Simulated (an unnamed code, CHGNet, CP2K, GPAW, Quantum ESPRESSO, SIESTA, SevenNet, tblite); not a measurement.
# Running random cubic perovskite-type alloy of BaTiO3 and PbTiO3 (40 atoms) with CP2K, part 2 of 2

Wanted: CP2K inputs and outputs for random cubic perovskite-type alloy of BaTiO3 and PbTiO3 (40 atoms), checked against a plane-wave reference.

Program: CP2K 2026.2; the method stands at each step. Banners, paths, timers and routine set-up lines are dropped from the logs unmarked, and long logs keep their key lines alone; longer cuts are marked.

So far. Step 2 (PBE, DZVP-MOLOPT-SR, 800/50 Ry, diagonalisation): Forces lie 8.1 % from the reference's. Step 3 (PBE, TZVP-UZH, 800/50 Ry, diagonalisation): Against the first run (8.1 %), the force difference from the reference is 4.4 %, with 864 basis functions against 628; this set comes with other potentials too, so the change isn't the basis's alone.

## Step 4: PBE, SZV-MOLOPT-SR, 800/50 Ry, diagonalisation

Method: Kohn-Sham DFT, PBE, GTH-PBE pseudopotentials, Gaussian and plane waves, SZV-MOLOPT-SR-GTH, diagonalisation.

input.inp

```
&GLOBAL
  PROJECT cell
  RUN_TYPE ENERGY_FORCE
  PRINT_LEVEL LOW
&END GLOBAL
&FORCE_EVAL
  METHOD QS
  STRESS_TENSOR ANALYTICAL
  &DFT
    BASIS_SET_FILE_NAME BASIS_MOLOPT
    POTENTIAL_FILE_NAME GTH_POTENTIALS
    &MGRID
      CUTOFF 800
      REL_CUTOFF 50
      NGRIDS 5
    &END MGRID
    &QS
      EPS_DEFAULT 1.0E-12
    &END QS
    &SCF
      SCF_GUESS ATOMIC
      EPS_SCF 1.0E-06
      MAX_SCF 200
      ADDED_MOS 14
      &DIAGONALIZATION
        ALGORITHM STANDARD
      &END DIAGONALIZATION
      &SMEAR ON
        METHOD FERMI_DIRAC
        ELECTRONIC_TEMPERATURE [K] 580
      &END SMEAR
      &MIXING
        METHOD BROYDEN_MIXING
        ALPHA 0.3
        NBROYDEN 8
      &END MIXING
      &PRINT
        &RESTART OFF
        &END RESTART
      &END PRINT
    &END SCF
    &XC
      &XC_FUNCTIONAL PBE
      &END XC_FUNCTIONAL
    &END XC
    &PRINT
      &MULLIKEN ON
      &END MULLIKEN
      &LOWDIN ON
      &END LOWDIN
      &MO ON
        EIGENVALUES T
        OCCUPATION_NUMBERS T
        MO_INDEX_RANGE 137 160
        &EACH
          QS_SCF 0
        &END EACH
        ADD_LAST NUMERIC
      &END MO
    &END PRINT
  &END DFT
  &SUBSYS
    &CELL
      A 7.97000 0.00000 0.00000
      B 0.00000 7.97000 0.00000
      C 0.00000 0.00000 7.97000
    &END CELL
    &COORD
      SCALED
[... 40 atom lines left out: the same atoms as in the first run ...]
    &END COORD
    &KIND Pb
      BASIS_SET SZV-MOLOPT-SR-GTH-q4
      POTENTIAL GTH-PBE-q4
    &END KIND
    &KIND Ti
      BASIS_SET SZV-MOLOPT-SR-GTH-q12
      POTENTIAL GTH-PBE-q12
    &END KIND
    &KIND O
      BASIS_SET SZV-MOLOPT-SR-GTH-q6
      POTENTIAL GTH-PBE-q6
    &END KIND
    &KIND Ba
      BASIS_SET SZV-MOLOPT-SR-GTH-q10
      POTENTIAL GTH-PBE-q10
    &END KIND
  &END SUBSYS
  &PRINT
    &FORCES ON
    &END FORCES
    &STRESS_TENSOR ON
    &END STRESS_TENSOR
  &END PRINT
&END FORCE_EVAL
```

The run is started by

```console
$ OMP_NUM_THREADS=1 cp2k.psmp -i input.inp > output.txt
```

Numbers of over 12 decimals in the logs are rounded to 6 here.

Output:

```text
CP2K| version string:                                       CP2K version 2026.2
 CP2K| Input file name                                                 input.inp
 GLOBAL| Basis set file name                                        BASIS_MOLOPT
 GLOBAL| Potential file name                                      GTH_POTENTIALS
 GLOBAL| Run type                                                   ENERGY_FORCE
 GLOBAL| Total number of message passing processes                             1
 GLOBAL| Number of threads for this process                                    1
 TOTAL NUMBERS AND MAXIMUM NUMBERS
  Total number of            - Atomic kinds:                                   4
                             - Atoms:                                         40
[... lines left out ...]
                        Smear method:                                FERMI_DIRAC
[... lines left out ...]
 Number of electrons:                                                        296
[... lines left out ...]
  Step     Update method    Convergence         Total energy    Change
[... lines left out ...]
  *** SCF run converged in    20 steps ***
[... lines left out ...]
  Fermi energy:                                                 0.368461
  Total energy:                                              -966.749076
  Total energy (extrapolated to T->0):                       -966.749039
[... lines left out ...]
 MO| E(Fermi):            0.368461 a.u.         10.026335 eV
[... lines left out ...]
       1     Pb       1          3.267667                              0.732333
       2     Ti       2         10.942261                              1.057739
       3     O        3          6.759131                             -0.759131
[...]
# Total charge                            296.000000                 -0.000000
 !-----------------------------------------------------------------------------!
 LOWDIN POPULATION ANALYSIS
 #  Atom  Element  Kind  Atomic population                           Net charge
[...]
39     O        3          6.718311                             -0.718311
      40     O        3          6.697411                             -0.697411
 # Total charge                            296.000000                  0.000000
 ENERGY| Total FORCE_EVAL ( QS ) energy [hartree]           -966.749087
 FORCES| Atomic forces [hartree/bohr]
 FORCES|   Atom     x               y               z               |f|
 FORCES|      1 -3.32714777E-04 -4.49364937E-03 -1.41460887E-03   4.72278541E-03
 FORCES|      2 -4.08882653E-03 -6.19833062E-02 -7.98888867E-03   6.26296343E-02
 FORCES|      3 -1.63368585E-02  9.99411374E-04  8.87947749E-03   1.86208724E-02
[...]
FORCES|     39  3.11124339E-02 -8.06459325E-03  5.05129333E-03   3.25351621E-02
 FORCES|     40 -4.67836928E-04 -2.49112824E-03  8.69212957E-03   9.05415417E-03
 FORCES| Sum    -2.13091396E-03 -1.47870509E-04  5.03961730E-04
 FORCES| Total atomic force                                       2.19468390E-03
 STRESS| Analytical stress tensor [bar]
 STRESS|                        x                   y                   z
 STRESS|      x        1.09489225631E+05   3.32286304903E+03  -4.17500705594E+02
 STRESS|      y        3.32286304903E+03   1.03592445354E+05  -3.66747053492E+02
 STRESS|      z       -4.17500705594E+02  -3.66747053492E+02   1.10725828820E+05
 STRESS| 1/3 Trace                                             1.07935833268E+05
```

Compared with the plane-wave run:

* r.m.s. force component: 0.8726 eV/Å
* r.m.s. difference of force components: 460.2 meV/Å
* longest difference of force vectors: 2425 meV/Å
* force difference over r.m.s. force: 88.3 %
* slope of forces against the reference's: 1.512
* correlation of force components: 0.9029
* gap (highest filled to lowest empty level): 0.7443 eV
* gap difference: -0.6757 eV
* pressure: 10.79 GPa
* pressure difference: 7.4 GPa

This is a coarse setting, run to see what it loses.

Against the first run (8.1 %), the force difference from the reference is 88 %, with 212 basis functions against 628: the smaller basis costs accuracy.

## Step 5: PBE, DZVP-MOLOPT-SR, 800/50 Ry, OT DIIS

Method: Kohn-Sham DFT, PBE, GTH-PBE pseudopotentials, Gaussian and plane waves, DZVP-MOLOPT-SR-GTH, orbital transformation.

input.inp

```
&GLOBAL
  PROJECT cell
  RUN_TYPE ENERGY_FORCE
  PRINT_LEVEL LOW
&END GLOBAL
&FORCE_EVAL
  METHOD QS
  STRESS_TENSOR ANALYTICAL
  &DFT
    BASIS_SET_FILE_NAME BASIS_MOLOPT
    POTENTIAL_FILE_NAME GTH_POTENTIALS
    &MGRID
      CUTOFF 800
      REL_CUTOFF 50
      NGRIDS 5
    &END MGRID
    &QS
      EPS_DEFAULT 1.0E-12
    &END QS
    &SCF
      SCF_GUESS ATOMIC
      EPS_SCF 1.0E-06
      MAX_SCF 30
      &OT
        MINIMIZER DIIS
        PRECONDITIONER FULL_ALL
        ENERGY_GAP 0.001
      &END OT
      &OUTER_SCF
        EPS_SCF 1.0E-06
        MAX_SCF 8
      &END OUTER_SCF
      &PRINT
        &RESTART OFF
        &END RESTART
      &END PRINT
    &END SCF
    &XC
      &XC_FUNCTIONAL PBE
      &END XC_FUNCTIONAL
    &END XC
    &PRINT
      &MULLIKEN ON
      &END MULLIKEN
      &LOWDIN ON
      &END LOWDIN
      &MO_CUBES
        NHOMO 1
        NLUMO 4
        WRITE_CUBE F
      &END MO_CUBES
    &END PRINT
  &END DFT
  &SUBSYS
    &CELL
      A 7.97000 0.00000 0.00000
      B 0.00000 7.97000 0.00000
      C 0.00000 0.00000 7.97000
    &END CELL
    &COORD
[... 40 atom lines left out: the same atoms as in the first run ...]
    &END COORD
    &KIND Pb
      BASIS_SET DZVP-MOLOPT-SR-GTH-q4
      POTENTIAL GTH-PBE-q4
    &END KIND
    &KIND Ti
      BASIS_SET DZVP-MOLOPT-SR-GTH-q12
      POTENTIAL GTH-PBE-q12
    &END KIND
    &KIND O
      BASIS_SET DZVP-MOLOPT-SR-GTH-q6
      POTENTIAL GTH-PBE-q6
    &END KIND
    &KIND Ba
      BASIS_SET DZVP-MOLOPT-SR-GTH-q10
      POTENTIAL GTH-PBE-q10
    &END KIND
  &END SUBSYS
  &PRINT
    &FORCES ON
    &END FORCES
    &STRESS_TENSOR ON
    &END STRESS_TENSOR
  &END PRINT
&END FORCE_EVAL
```

The run is started by

```console
$ OMP_NUM_THREADS=1 mpirun -np 4 cp2k.psmp -i input.inp > output.txt
```

Output:

```text
CP2K| version string:                                       CP2K version 2026.2
 CP2K| Input file name                                                 input.inp
 GLOBAL| Basis set file name                                        BASIS_MOLOPT
 GLOBAL| Potential file name                                      GTH_POTENTIALS
 GLOBAL| Run type                                                   ENERGY_FORCE
 GLOBAL| Total number of message passing processes                             4
 GLOBAL| Number of threads for this process                                    1
 TOTAL NUMBERS AND MAXIMUM NUMBERS
  Total number of            - Atomic kinds:                                   4
                             - Atoms:                                         40
[... lines left out ...]
 Number of electrons:                                                        296
[... lines left out ...]
  Step     Update method    Convergence         Total energy    Change
[... lines left out ...]
  Total energy:                                              -968.570711
[... lines left out ...]
  Step     Update method    Convergence         Total energy    Change
[... lines left out ...]
  *** SCF run converged in    11 steps ***
[... lines left out ...]
  Total energy:                                              -968.579854
[... lines left out ...]
  outer SCF loop converged in   2 iterations or   41 steps
[... lines left out ...]
  Eigenvalues of the occupied subspace spin            1
      -1.89101974     -1.88816144     -1.88653169     -1.88366928
      -1.88194980     -1.87987779     -1.87898103     -1.87650185
      -0.96193342     -0.96170759     -0.96122921     -0.95955234
[...]
0.26718172      0.26935543      0.27043213      0.27093442
 Fermi Energy [eV] :    7.372500
  Using OT eigensolver for additional unoccupied orbitals spin            1
  Lowest Eigenvalues of the unoccupied subspace spin            1
 WARNING : did not converge in ot_eigensolver
 number of iterations          299  exceeded maximum
 current gradient / target gradient   1.9472566574562917E-005  /    1.0000000000000001E-005
       0.32075698      0.32118010      0.32209338      0.32534670
 HOMO - LUMO gap [eV] :    1.355741
 ENERGY| Total FORCE_EVAL ( QS ) energy [hartree]           -968.579854
 FORCES| Atomic forces [hartree/bohr]
 FORCES|   Atom     x               y               z               |f|
 FORCES|      1  1.61939579E-03 -3.93587249E-03 -2.24700102E-03   4.81274855E-03
 FORCES|      2 -3.95172507E-03 -3.67954924E-02 -9.78263409E-04   3.70200134E-02
 FORCES|      3 -1.13877077E-02 -3.59571323E-03  1.31185212E-02   1.77399165E-02
[...]
FORCES|     39  1.93233563E-02 -2.71505868E-03  3.30406689E-03   1.97909196E-02
 FORCES|     40  4.73627648E-03 -2.32527429E-03 -4.40046994E-04   5.29460639E-03
 FORCES| Sum    -1.56051816E-03 -1.33008985E-04  3.80468855E-04
 FORCES| Total atomic force                                       1.61172729E-03
 STRESS| Analytical stress tensor [bar]
 STRESS|                        x                   y                   z
 STRESS|      x        4.50956664221E+04   1.17127636403E+03  -3.33912769380E+02
 STRESS|      y        1.17127636403E+03   4.07750889012E+04   2.89624153368E+02
 STRESS|      z       -3.33912769380E+02   2.89624153368E+02   5.13030897986E+04
 STRESS| 1/3 Trace                                             4.57246150406E+04
```

Hardware: 4 MPI ranks.

The solver for the empty levels stopped short of its threshold, so the gap is rough.

Compared with the plane-wave run:

| Item | Value |
| --- | --- |
| r.m.s. force component | 0.5515 eV/Å |
| r.m.s. difference of force components | 42.44 meV/Å |
| longest difference of force vectors | 204.5 meV/Å |
| force difference over r.m.s. force | 8.143 % |
| slope of forces against the reference's | 1.056 |
| correlation of force components | 0.9985 |
| gap (highest filled to lowest empty level) | 1.356 eV |
| gap difference | -0.0643 eV |
| pressure | 4.572 GPa |
| pressure difference | 1.179 GPa |
| energy less the same-level run's | 0.0001 meV/atom |
| r.m.s. force difference from the same-level run | 0.063 meV/Å |

Against the first run (8.1 %), the force difference from the reference is 8.1 % (41 SCF steps against 16): another solver or mixer reaches the same state.

## Step 6: PBE+D3(BJ), DZVP-MOLOPT-SR, 800/50 Ry, diagonalisation

Method: Kohn-Sham DFT, PBE+D3(BJ), GTH-PBE pseudopotentials, Gaussian and plane waves, DZVP-MOLOPT-SR-GTH, diagonalisation.

input.inp: that of step 5 with these lines changed.

```diff
@@ -22,12 +22,16 @@
       EPS_SCF 1.0E-06
-      MAX_SCF 30
-      &OT
-        MINIMIZER DIIS
-        PRECONDITIONER FULL_ALL
-        ENERGY_GAP 0.001
-      &END OT
-      &OUTER_SCF
-        EPS_SCF 1.0E-06
-        MAX_SCF 8
-      &END OUTER_SCF
+      MAX_SCF 200
+      ADDED_MOS 14
+      &DIAGONALIZATION
+        ALGORITHM STANDARD
+      &END DIAGONALIZATION
+      &SMEAR ON
+        METHOD FERMI_DIRAC
+        ELECTRONIC_TEMPERATURE [K] 580
+      &END SMEAR
+      &MIXING
+        METHOD BROYDEN_MIXING
+        ALPHA 0.3
+        NBROYDEN 8
+      &END MIXING
       &PRINT
@@ -40,2 +44,10 @@
       &END XC_FUNCTIONAL
+      &VDW_POTENTIAL
+        POTENTIAL_TYPE PAIR_POTENTIAL
+        &PAIR_POTENTIAL
+          TYPE DFTD3(BJ)
+          PARAMETER_FILE_NAME dftd3.dat
+          REFERENCE_FUNCTIONAL PBE
+        &END PAIR_POTENTIAL
+      &END VDW_POTENTIAL
     &END XC
@@ -46,7 +58,11 @@
       &END LOWDIN
-      &MO_CUBES
-        NHOMO 1
-        NLUMO 4
-        WRITE_CUBE F
-      &END MO_CUBES
+      &MO ON
+        EIGENVALUES T
+        OCCUPATION_NUMBERS T
+        MO_INDEX_RANGE 137 160
+        &EACH
+          QS_SCF 0
+        &END EACH
+        ADD_LAST NUMERIC
+      &END MO
     &END PRINT
```

Output:

```text
CP2K| version string:                                       CP2K version 2026.2
 CP2K| Input file name                                                 input.inp
 GLOBAL| Basis set file name                                        BASIS_MOLOPT
 GLOBAL| Potential file name                                      GTH_POTENTIALS
[... lines left out ...]
 Number of electrons:                                                        296
[... lines left out ...]
  Step     Update method    Convergence         Total energy    Change
[... lines left out ...]
  *** SCF run converged in    16 steps ***
[... lines left out ...]
  Fermi energy:                                                 0.295844
  Total energy:                                              -968.971696
  Total energy (extrapolated to T->0):                       -968.971696
[... lines left out ...]
 MO| E(Fermi):            0.295844 a.u.          8.050333 eV
[... lines left out ...]
 ENERGY| Total FORCE_EVAL ( QS ) energy [hartree]           -968.971677
[... lines left out ...]
 FORCES|      1  1.65117040E-03 -3.93592274E-03 -2.22455131E-03   4.81315697E-03
 FORCES|      2 -3.98889697E-03 -3.68633123E-02 -9.43878512E-04   3.70905109E-02
 FORCES|      3 -1.14074765E-02 -3.63188542E-03  1.31058156E-02   1.77505920E-02
[...]
FORCES|     39  1.93363228E-02 -2.69905774E-03  3.31515653E-03   1.98032461E-02
 FORCES|     40  4.76549533E-03 -2.31596825E-03 -4.54083070E-04   5.31787985E-03
 FORCES| Sum    -1.56051880E-03 -1.33004480E-04  3.80479571E-04
 FORCES| Total atomic force                                       1.61173007E-03
 STRESS| Analytical stress tensor [bar]
 STRESS|                        x                   y                   z
 STRESS|      x        1.11245038666E+04   1.16188223382E+03  -3.30761613284E+02
 STRESS|      y        1.16188223382E+03   6.80288269490E+03   2.90674258590E+02
 STRESS|      z       -3.30761613284E+02   2.90674258590E+02   1.73851205953E+04
 STRESS| 1/3 Trace                                             1.17708357189E+04
```

Compared with the plane-wave run:

```
r.m.s. force component                           : 0.5522 eV/Å
r.m.s. difference of force components            : 43.77 meV/Å
longest difference of force vectors              : 214.5 meV/Å
force difference over r.m.s. force               : 8.398 %
slope of forces against the reference's          : 1.058
correlation of force components                  : 0.9983
gap (highest filled to lowest empty level) : 1.356 eV
gap difference                                   : -0.0644 eV
pressure                                         : 1.177 GPa
pressure difference                              : -2.217 GPa
```

Against the first run (8.1 %), the force difference from the reference is 8.4 %; the model has changed, so this is no error of the program alone.

## Step 7: All runs compared

Differences are against the plane-wave reference, forces as r.m.s. over components; share is that over the reference's r.m.s. force, slope the least-squares factor from reference forces to these. Total energies of different programs have different zeros and aren't compared.

| run | Δ force, r.m.s. (meV/Å) | share (%) | slope | Δ pressure (GPa) | Δ gap (eV) | cores |
| --- | --- | --- | --- | --- | --- | --- |
| reference | - | - | - | - | - | 8 |
| CP2K PBE, DZVP-MOLOPT-SR, 800/50 Ry, diagonalisation | 42.5 | 8.15 | 1.056 | 1.18 | -0.0644 | 4 |
| CP2K PBE, TZVP-UZH, 800/50 Ry, diagonalisation | 22.9 | 4.39 | 1.020 | 1.58 | -0.127 | 4 |
| CP2K PBE, SZV-MOLOPT-SR, 800/50 Ry, diagonalisation (coarse) | 460 | 88.3 | 1.512 | 7.40 | -0.676 | 1 |
| CP2K PBE, DZVP-MOLOPT-SR, 800/50 Ry, OT DIIS | 42.4 | 8.14 | 1.056 | 1.18 | -0.0643 | 4 |
| CP2K PBE+D3(BJ), DZVP-MOLOPT-SR, 800/50 Ry, diagonalisation | 43.8 | 8.40 | 1.058 | -2.22 | -0.0644 | 4 |

Rows marked coarse were listed beforehand as settings not expected to be converged; some can still land near the reference.

Symmetry, cutoffs, thresholds, outputs and thread counts weren't matched or tuned between programs.

Mean charges by element (e), by run and scheme:

| run | scheme | Pb | Ti | O | Ba |
| --- | --- | --- | --- | --- | --- |
| reference | Löwdin | +0.94 | +1.33 | -0.81 | +1.76 |
| CP2K PBE, DZVP-MOLOPT-SR, 800/50 Ry, diagonalisation | Mulliken | +1.17 | +0.64 | -0.66 | +1.49 |
| CP2K PBE, TZVP-UZH, 800/50 Ry, diagonalisation | Mulliken | +1.30 | +1.48 | -0.99 | +1.67 |
| CP2K PBE, DZVP-MOLOPT-SR, 800/50 Ry, OT DIIS | Mulliken | +1.17 | +0.64 | -0.66 | +1.49 |
| CP2K PBE+D3(BJ), DZVP-MOLOPT-SR, 800/50 Ry, diagonalisation | Mulliken | +1.17 | +0.64 | -0.66 | +1.49 |

The reference's Löwdin charges lack the electrons that the projection spills, 0.051 e an atom on average.

Within one program, basis, potentials and functional, energies share a zero. Each run against its twin at the usual cutoff or grid and solver:

| run | twin | Δ energy (meV/atom) | Δ force, r.m.s. (meV/Å) |
| --- | --- | --- | --- |
| CP2K PBE, DZVP-MOLOPT-SR, 800/50 Ry, OT DIIS | DZVP-MOLOPT-SR, 800/50 Ry, diagonalisation | 1.0e-4 | 0.063 |

Further runs of this program without a result: CP2K GFN1-xTB, diagonalisation (not converged); CP2K PBE, DZVP-MOLOPT-SR, 800/50 Ry, SIGN filter 1e-05, SCF 1e-06 (not converged); CP2K PBE, DZVP-MOLOPT-SR, 800/50 Ry, SIGN filter 1e-04, SCF 1e-05 (not converged); CP2K PBE, DZVP-MOLOPT-SR, 800/50 Ry, SIGN filter 1e-06, SCF 1e-06 (not converged).

## Step 8: Outcome

```yaml
nearest_in_forces: CP2K PBE, TZVP-UZH, 800/50 Ry, diagonalisation, 4.4 %
```

The PBE runs in local orbitals, coarse settings apart, differ by 4.4 % (CP2K PBE, TZVP-UZH, 800/50 Ry, diagonalisation) to 8.1 % (CP2K PBE, DZVP-MOLOPT-SR, 800/50 Ry, diagonalisation); basis, grid and potentials can all enter. Rows with another functional or a dispersion term differ by 8.4 % (CP2K PBE+D3(BJ), DZVP-MOLOPT-SR, 800/50 Ry, diagonalisation), which mixes the change of model with differences of basis and potentials. Runs with settings chosen to be coarse differ by 88 % (CP2K PBE, SZV-MOLOPT-SR, 800/50 Ry, diagonalisation), their programs' other errors included. At the same functional, gaps differ from the reference's 1.42 eV by between -0.68 and -0.06 eV. These are spacings on the run's k-points, which needn't hold the band edges. In pressure, CP2K PBE, SZV-MOLOPT-SR, 800/50 Ry, diagonalisation misses by +7.4 GPa, at the same functional. Charges hang on scheme and program or settings: among these rows the mean for Ti runs from +0.64 to +1.48 e. The potentials hold different valence shells: 336 electrons in the reference, 296 in CP2K with SZV-MOLOPT-SR; this bears on differences. The host structure and its lattice constant were typed by rule, without a check against the phase diagram. The reference's pressure of 3.4 GPa belongs to a cell and atoms that aren't relaxed at this level. The electronic-structure runs sample only Γ, in a cell whose shortest periodic width is 8 Å. Spin–orbit coupling is left out, which matters for the levels of the heavy elements.

[Also dropped from logs without a mark: logging warnings of Python, and SIESTA's first energy breakdown and zero terms.]

[Logs are printed without paths, hosts, clocks, repeated set-up lines and the standing remarks that a program may print on its own settings, such as how far it seeks lower states.]

[Hosts, paths, dates, database ids (printed as entryN), source tags and the programs' standing remarks are cut or masked in the printed files.]

[This study's Quantum ESPRESSO runs used version 7.5.]
